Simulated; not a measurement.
# LiBe6Si (built on the sites of a database entry of LiCa6Ge): phonon inputs changed

Wanted: the effect of changed and faulty phonon settings on LiBe6Si (built on the sites of a database entry of LiCa6Ge).

Calculated with an electronic-structure code; DFT PBEsol, scalar-relativistic, plane waves, norm-conserving pseudopotentials.

The structure was built from a prototype and need not be the compound's stable phase.

## Step 1: Starting point

Symmetry: Fm-3m, No. 225, cubic system. Conventional cell: a = 6.691 Å, b = 6.691 Å, c = 6.691 Å, α = 90.00°, β = 90.00°, γ = 90.00°. Nearest to Li lie 12 Be at 2.37 Å. Be has 8 Be at 2.37 Å and 2 Li at 2.37 Å and 2 Si at 2.37 Å nearest. Nearest to Si lie 12 Be at 2.37 Å. Farther neighbours are not listed.

## Step 2: Linear response at the zone centre

The cell comes from relaxations at this level that are not shown. The zone centre comes first: it holds the modes that light can see, as far as symmetry allows. No field response is asked, since the mesh shows no gap.

File input.yaml:

```yaml
crystal:
  lattice:
    - [0.0, 3.3456654418, 3.3456654418]
    - [3.3456654418, 0.0, 3.3456654418]
    - [3.3456654418, 3.3456654418, 0.0]
  atoms:
    - { symbol: Li, position: [0.5, 0.5, 0.5] }
    - { symbol: Be, position: [0.5, 0.0, 0.0] }
    - { symbol: Be, position: [0.5, 0.5, 0.0] }
    - { symbol: Be, position: [0.0, 0.5, 0.5] }
    - { symbol: Be, position: [0.0, 0.0, 0.5] }
    - { symbol: Be, position: [0.0, 0.5, 0.0] }
    - { symbol: Be, position: [0.5, 0.0, 0.5] }
    - { symbol: Si, position: [0.0, 0.0, 0.0] }
kpoints:
  mp_grid: { grid: [12, 12, 12] }
hamiltonian:
  xc: pbesol
  pseudopotentials: { kind: nc }
scf:
  occupations: { method: methfessel_paxton, width: 0.2 }
output:
  eigenvalues: true
phonons:
  method: dfpt
```

Run with:

```console
$ dft run input.yaml --threads 8 --pin off --max-ram 14336MiB --backend cpu --events-out ev --progress --plain --runs-dir out
```

Numbers of over 12 decimals in the logs are rounded to 6 here.

Output:

```text
zone centre: on kpoints.mp_grid the ground state, and the responses unless they are solved on pairs of k-points, stand on 476 of the mesh's 1728 k-points, reduced under 4 symmetry operations, with k and −k counted as one. Each operation leaves every solved displacement unchanged or reverses it
Engine: dft, aarch64-unknown-linux-gnu
Pseudopotentials: kind: nc
Pseudopotential: Li, nc, valence charge 3, recommended cutoff 1006.821291 eV (normal), Li.nc.paw (PseudoDojo's, or run here from an input of PseudoDojo's: the run reads no file of this project's for it)
Pseudopotential: Be, nc, valence charge 4, recommended cutoff 1197.300995 eV (normal), Be.nc.paw (PseudoDojo's, or run here from an input of PseudoDojo's: the run reads no file of this project's for it)
Pseudopotential: Si, nc, valence charge 4, recommended cutoff 489.804952 eV (normal), Si.nc.paw (PseudoDojo's, or run here from an input of PseudoDojo's: the run reads no file of this project's for it)
Functional definition: PBEsol
  exchange = pbesol_x
  correlation = pbesol_c
Crystal: 8 atoms, lattice volume = 74.899 Å³
Basis set: ecut = 1197.300995 eV, 7119 PW (Γ), exchange–correlation on 108×108×108 points (8 copies of the dense FFT grid, shifted against one another)
Bands: 24, of which v1, the nominal top of the filled ones, is band 16 counted from 1 (15 counted from 0)
Symmetry: 48 space group operations
k-points: 476 of 1728 (irreducible under 4 space group operations)
Non-local potential: Li, projectors of the file, l = 0: 2, l = 1: 2
Non-local potential: Be, projectors of the file, l = 0: 2, l = 1: 2
Non-local potential: Si, projectors of the file, l = 0: 2, l = 1: 2, l = 2: 2
Initial density: superposition of atomic densities (chi_scale 0.1, normalization cell, long waves kept (reshape's long-wave potential 0.00 eV rms))
Initial wavefunctions: pseudopotential atomic-orbital guess
Functional: x = pbesol(κ = 0.804, μ = 0.123457), c = pbesol(β = 0.046)
SCF iter   1: F=—  HF=-2574.670132 eV  |F-HF|=—  |Δ(HF+E_count)|=         —  Δρ=3.36e-2  dr2=9.90e-1  ethr=3.10e-3  ⟨swp⟩=6.5  Hψ=63589  notcnv=0
preconditioner: auto → Kerker (q_TF=auto, 2.355 Å⁻¹)  [metal: Δε(μ)=0.044 eV  Ē_g=8.706 eV  σ=0.200 eV  W_gap=0.19  n_scr=14 (ndim 8)  ℏωp=17.7 eV  f_vac=0.000  D(μ)=2.63/eV (n_scr^D=14)]
SCF iter   2: F=—  HF=-2574.448116 eV  |F-HF|=—  |Δ(HF+E_count)|=   2.22e-1  S|Δr|=    0.00e0  Δρ=1.82e-2  dr2=3.34e-1  ethr=3.10e-3  ⟨swp⟩=1.0  Hψ=15246  notcnv=0  defer=41
SCF iter   3: F=—  HF=-2574.334749 eV  |F-HF|=—  |Δ(HF+E_count)|=   1.13e-1  S|Δr|=    0.00e0  Δρ=2.18e-3  dr2=3.59e-3  ethr=1.08e-3  ⟨swp⟩=2.0  Hψ=17388  notcnv=0  defer=41
SCF iter   4: F=—  HF=-2574.333400 eV  |F-HF|=—  |Δ(HF+E_count)|=   1.35e-3  S|Δr|=    0.00e0  Δρ=3.93e-4  dr2=1.47e-4  ethr=1.16e-5  ⟨swp⟩=2.0  Hψ=15303  notcnv=0  defer=258
SCF iter   5: F=—  HF=-2574.333373 eV  |F-HF|=—  |Δ(HF+E_count)|=   2.63e-5  S|Δr|=    0.00e0  Δρ=7.96e-5  dr2=3.94e-6  ethr=4.73e-7  ⟨swp⟩=2.0  Hψ=14230  notcnv=0  defer=258
SCF iter   6: F=—  HF=-2574.333343 eV  |F-HF|=—  |Δ(HF+E_count)|=   3.06e-5  S|Δr|=    0.00e0  Δρ=4.91e-6  dr2=1.45e-8  ethr=1.27e-8  ⟨swp⟩=2.0  Hψ=14996  notcnv=0  defer=258
SCF iter   7: F=—  HF=-2574.333322 eV  |F-HF|=—  |Δ(HF+E_count)|=   2.06e-5  S|Δr|=    0.00e0  Δρ=8.63e-7  dr2=5.30e-10  ethr=4.67e-11  ⟨swp⟩=2.1  Hψ=15090  notcnv=0  defer=910
SCF iter   8: F=-2574.333322 eV  HF=-2574.333322 eV  |F-HF|=2.73e-12  |Δ(HF+E_count)|=  1.36e-10  S|Δr|=    0.00e0  Δρ=9.79e-8  dr2=5.82e-12  ethr=1.00e-12  ⟨swp⟩=10.9  Hψ=65927  notcnv=0
SCF 1 converged in 8 iterations: F = -2574.333322 eV  dr2 = 5.82e-12
DFPT response loops at Γ: preconditioner auto → Kerker (q_TF=auto, 2.355 Å⁻¹) (partly filled bands, converged f_vac=0.000); β = 1.00, the filter's whole step (`scf.mixing.beta` (0.50) is not read by the response loops under this deck's `scf.mixing.preconditioner`; to damp them name `kerker` or `kerker_dos`, under which they read `scf.mixing.beta`, and type it under 1.00, their step now; both keys bind the ground state too); Broyden in place of MSR1
SCF converged after 8 iterations
Stability not checked: this state was not tested for a lower state beside it, because cold or Methfessel-Paxton smearing, or corrected tetrahedra, fill the levels in a way that the test cannot read (fill_not_monotonic; see scf.lower_state_search)
Free energy (F): -2574.333322 eV
Harris-Foulkes:  -2574.333322 eV  (|F-HF|=2.73e-12)
Internal energy: -2574.333233 eV  (E = F + TS)
E sigma→0 (E₀):  -2574.333300 eV
Entropy (-TS):   -0.000089 eV (-0.011 meV/atom)
Fermi energy:    8.248891 eV
Step filling:    the computed levels leave a gap of 0.0000 eV = 0.0 smearing widths at the electron count; against every level under it full and every level over it empty, smearing changes F+E_penalty+E_count by +1.876 meV and its σ→0 estimate by +1.899 meV
--- Per-component energies (eV) ---
  E_band       = -1114.283352
  E_kinetic    = 1602.917130
  E_local      = -1145.458325  (includes V_loc(G=0)·N_el)
  E_nonlocal   = -1769.079220
  E_hartree    = 402.920479
  E_xc         = -476.713343
  E_vxc        = -608.503910  (∫ρ·V_xc dr)
  E_ewald      = -1188.919954
  E_smearing   = -0.000089  (= −TS)
  E_closure    = 0.000000  (closes the sum)
  Σ components = -2574.333322   (vs F -2574.333322, Δ=0.00e0)
--- Band table (eV; the first three rows and the last of 476) ---
  k-point 0: bands = [... 12 lower, 5.8573, 6.3975, 6.3975, 6.3975, 7.4807, 7.4807, 7.4807, 10.6544, ... 4 higher]
  k-point 1: bands = [... 12 lower, 5.8993, 6.2743, 6.2743, 6.5100, 7.5711, 7.5711, 7.9099, 10.8459, ... 4 higher]
  k-point 2: bands = [... 12 lower, 5.7435, 5.9847, 5.9847, 7.0868, 7.8174, 7.8174, 8.9134, 11.3301, ... 4 higher]
  k-point 475: bands = [... 12 lower, 3.3508, 8.7408, 8.7408, 9.4227, 9.4227, 10.3449, 10.4402, 11.9951, ... 4 higher]
--- Phonons (Γ-DFPT): 4 representative perturbations + reference, on 476 of 1728 k-points (Σ response iterations 15) ---
  k mesh reduced under 4 symmetry operations, with k and −k counted as one. Each operation leaves every solved displacement unchanged or reverses it
  ASR residual: 3.189e-5 → 0.000e0 eV/Å²; symmetrization residual: 3.741e-6 eV/Å²
  ASR residual per site (eV/Å²): 1.62e-5 3.19e-5 3.19e-5 3.19e-5 3.19e-5 3.19e-5 3.19e-5 1.54e-5
  Γ frequencies (cm⁻¹): 0.00 0.00 0.00 235.53 235.53 235.53 320.56 320.56 382.82 382.82 382.82 390.48 390.48 390.48 455.17 463.60 463.60 463.60 503.46 503.46 503.46 622.45 622.45 622.45
  non-analytic LO–TO correction: not included (Born effective charges unavailable; polar crystals: no LO–TO splitting at Γ)
```

Elapsed: 2.6 min, on 8 threads of Arm Neoverse V2, shared host; peak memory 8.6 GiB.

This step gave:

```
volume per atom                                         : 9.362 Å³
gap on the k-mesh                                       : 0 eV
sum-rule residual before enforcement                    : 3.19e-5 eV/Å²
point group                                             : m-3m
highest optical mode at the zone centre (no LO-TO term) : 622.5 cm⁻¹
lowest optical zone-centre mode                         : 235.5 cm⁻¹
```

Patterns of degenerate modes are one choice out of their space. Modes at Γ, with each element's share of the kinetic energy:

```
mode  frequency (cm⁻¹)  symmetry  Li %  Be %  Si %
   1               0.0  acoustic     8    61    32
   2               0.0  acoustic     8    61    32
   3               0.0  acoustic     8    61    32
   4             235.5       T1u    17    38    45
   5             235.5       T1u    17    38    45
   6             235.5       T1u    17    38    45
   7             320.6        Eu     0   100     0
   8             320.6        Eu     0   100     0
   9             382.8       T1u     6    89     5
  10             382.8       T1u     6    89     5
  11             382.8       T1u     6    89     5
  12             390.5       T2u     0   100     0
  13             390.5       T2u     0   100     0
  14             390.5       T2u     0   100     0
  15             455.2       A2u     0   100     0
  16             463.6       T2u     0   100     0
  17             463.6       T2u     0   100     0
  18             463.6       T2u     0   100     0
  19             503.5       T1u     4    78    18
  20             503.5       T1u     4    78    18
  21             503.5       T1u     4    78    18
  22             622.5       T1u    65    35     0
  23             622.5       T1u    65    35     0
  24             622.5       T1u    65    35     0
```

Displacements in mode 5 (235.5 cm⁻¹), the largest set to 1:
```
Li1  0.09 -1.00 -0.17
Be2  0.02 -0.21  0.50
Be3 -0.53 -0.26 -0.05
Be4  0.02 -0.40 -0.60
Be5  0.58 -0.35 -0.05
Be6  0.12 -0.27 -0.10
Be7 -0.07 -0.27  0.00
Si8 -0.07  0.81  0.14
```

Displacements in mode 24 (622.5 cm⁻¹), the largest set to 1:
```
Li1  0.00  0.67  1.00
Be2  0.00  0.16  0.02
Be3 -0.18 -0.11 -0.02
Be4  0.00 -0.38 -0.35
Be5  0.18 -0.11 -0.02
Be6  0.27 -0.02 -0.17
Be7 -0.27 -0.02 -0.17
Si8  0.00 -0.01 -0.02
```

Before it was imposed, the acoustic sum rule was missed by 3.2e-5 eV/Å². Small misses are needed for a sound result but don't prove that mesh and cutoff are converged. The lowest optical mode is real, 236 cm⁻¹.

## Step 3: Phonons on a q mesh

Stability and thermal properties need the whole zone. Linear response on a 2×2×2 q mesh gives force constants as far as a supercell of that size would.

input.yaml: that of step 2 with these lines changed.

```diff
@@ -25 +25,8 @@
   method: dfpt
+  qmesh: [2, 2, 2]
+  temperatures: { t_max: 1000, t_step: 50 }
+  qpath:
+    path:
+      - [[0.0, 0.0, 0.0], [0.5, 0.0, 0.5], [0.625, 0.25, 0.625]]
+      - [[0.375, 0.375, 0.75], [0.0, 0.0, 0.0], [0.5, 0.5, 0.5], [0.5, 0.25, 0.75], [0.5, 0.0, 0.5]]
+    npoints: 10
```

Output:

```text
[...]
Crystal: 8 atoms, lattice volume = 74.899 Å³
Basis set: ecut = 1197.300995 eV, 7119 PW (Γ), exchange–correlation on 108×108×108 points (8 copies of the dense FFT grid, shifted against one another)
Bands: 24, of which v1, the nominal top of the filled ones, is band 16 counted from 1 (15 counted from 0)
Symmetry: 48 space group operations
k-points: 72 of 1728
[...]
SCF iter   1: F=—  HF=-2574.670140 eV  |F-HF|=—  |Δ(HF+E_count)|=         —  Δρ=3.36e-2  dr2=9.90e-1  ethr=3.10e-3  ⟨swp⟩=6.5  Hψ=9582  notcnv=0
[...]
SCF iter   8: F=-2574.333322 eV  HF=-2574.333322 eV  |F-HF|=1.36e-12  |Δ(HF+E_count)|=  1.34e-10  S|Δr|=    0.00e0  Δρ=9.69e-8  dr2=5.74e-12  ethr=1.00e-12  ⟨swp⟩=10.8  Hψ=10099  notcnv=0
SCF 1 converged in 8 iterations: F = -2574.333322 eV  dr2 = 5.74e-12
phonons: the bands overlap, so this run is a metal and interpolates without the dipole-dipole term. If the crystal is really an insulator or semiconductor, its LO-TO splitting is missing
NSCF: frozen V_eff on 72 k-points
[...]
DFPT response loops at q = (0, 0, 0) (fractional): preconditioner auto → Kerker (q_TF=auto, 2.355 Å⁻¹) (partly filled bands, converged f_vac=0.000); β = 1.00, the filter's whole step (`scf.mixing.beta` (0.50) is not read by the response loops under this deck's `scf.mixing.preconditioner`; to damp them name `kerker` or `kerker_dos`, under which they read `scf.mixing.beta`, and type it under 1.00, their step now; both keys bind the ground state too); Broyden in place of MSR1
[...]
phonons.qmesh, q = [0.0000, 0.0000, -0.5000]: its response loops start from zero, take more passes and end by a threshold: the memory limit or budget leaves too little room for the subspace of the ground state's own states beside the solves, or none could be made (phonons.method)
[...]
SCF converged after 8 iterations
[...]
Free energy (F): -2574.333322 eV
[...]
Internal energy: -2574.333233 eV  (E = F + TS)
E sigma→0 (E₀):  -2574.333300 eV
Entropy (-TS):   -0.000089 eV (-0.011 meV/atom)
Fermi energy:    8.248891 eV
[...]
--- Band table (eV; the first three rows and the last of 72) ---
  k-point 0: bands = [... 12 lower, 5.8573, 6.3975, 6.3975, 6.3975, 7.4807, 7.4807, 7.4807, 10.6544, ... 4 higher]
  k-point 1: bands = [... 12 lower, 5.8993, 6.2743, 6.2743, 6.5100, 7.5711, 7.5711, 7.9099, 10.8459, ... 4 higher]
  k-point 2: bands = [... 12 lower, 5.7435, 5.9847, 5.9847, 7.0868, 7.8174, 7.8174, 8.9134, 11.3301, ... 4 higher]
  k-point 71: bands = [... 12 lower, 5.4232, 5.4232, 6.0336, 9.0999, 10.2015, 10.2015, 10.3029, 12.5579, ... 4 higher]
--- Phonons (Γ-DFPT): 4 representative perturbations + reference (Σ response iterations 12) ---
  ASR residual: 2.792e-5 → 0.000e0 eV/Å²; symmetrization residual: 1.659e-6 eV/Å²
[...]
--- Phonons (arbitrary-q DFPT): 3 irreducible q on the 2×2×2 mesh ---
  q = [0.0000, 0.0000, 0.0000] (star 1, of the zone-centre solve; hermiticity 4.07e-7, symmetrization 1.20e-14): -0.00 -0.00 0.00 235.53 235.53 235.53 320.56 320.56 382.82 382.82 382.82 390.48 390.48 390.48 455.17 463.60 463.60 463.60 503.46 503.46 503.46 622.45 622.45 622.45
  q = [0.0000, 0.0000, -0.5000] (star 4, 6 solved perturbations in 3640 linear systems a pass and spin channel, the states on 868 of 1728 k-point pairs; hermiticity 2.86e-6, symmetrization 1.80e-13): 158.42 158.42 162.84 162.84 261.03 295.55 295.55 304.54 304.54 356.91 382.13 385.86 385.86 398.63 411.28 411.28 423.55 424.53 454.22 489.36 489.36 518.04 607.45 607.45
[...]
sum rule: each row above includes the acoustic sum rule's correction from the zone centre's row sums; it moved no ω² by more than (1.01 cm⁻¹)²
  mesh force constants: q→R imaginary residual 9.03e-18; ASR residual 2.792e-5 → 0.000e0 eV/Å²; symmetrization residual 5.329e-15 eV/Å²
  interpolated dispersion: 62 rows × 24 modes
  density of states and harmonic sums: on the 16×16×16 q-mesh, interpolated from the force constants of a 2×2×2 supercell (no non-analytic term)
  largest difference from the sums on the solved wave vectors: F 7.02e-2 eV, S 1.02e-4 and C_V 3.22e-5 eV/K
  zero-point energy: 0.548065 eV/cell   skipped modes (ω ≤ 0): 3   left out of the sums: 3.05e-5 of the cell's modes: C_V's classical limit lies that fraction below 3 k_B per atom; for a crystal, a wire or a layer, F and S can be off by more, and a phonons.interpolated_qmesh denser along its periods is the remedy for the sampling
```

Wall time 15 min (8 threads); peak memory 9.4 GiB; 1.9 h of CPU time.

This step gave:

| Item | Value |
| --- | --- |
| sum-rule residual before enforcement | 2.79e-5 eV/Å² |
| lowest frequency on the path | 0 cm⁻¹ |
| highest frequency on the path or at a solved wavevector | 622.5 cm⁻¹ |
| mean frequency | 368.4 cm⁻¹ |
| Debye temperature (second moment) | 723 K |
| logarithmic mean frequency | 342.3 cm⁻¹ |
| lowest mode on the q mesh (acoustic modes at Γ apart) | 158.4 cm⁻¹ |
| zero-point energy per atom | 68.51 meV |
| heat capacity at 300 K | 19.11 J/(mol atoms K) |
| vibrational entropy at 300 K | 15.82 J/(mol atoms K) |

Frequencies (cm⁻¹) solved at each irreducible wavevector; negative means imaginary. Frequencies by wavevector, by row:

```
q in reciprocal lattice units  star  mode 1  mode 2  mode 3  mode 4  mode 22  mode 23  mode 24
                        0 0 0     1       0       0       0   235.5    622.5    622.5    622.5
                     0 0 -0.5     4   158.4   158.4   162.8   162.8      518    607.5    607.5
                  0 -0.5 -0.5     3   173.4   176.4   176.4   253.7    514.8    586.9    586.9
```

Symmetry leaves 3 wavevectors to solve. The lowest mode among them, the acoustic zeros apart, lies at q = (0, 0, -0.5) and is real, 158 cm⁻¹.

(Continued in part 2 of 2.)

[Logs are printed without paths, hosts, clocks, repeated set-up lines and the standing remarks that a program may print on its own settings, such as how far it seeks lower states.]

[Hosts, paths, dates, database ids (printed as entryN), source tags and the programs' standing remarks are cut or masked in the printed files.]
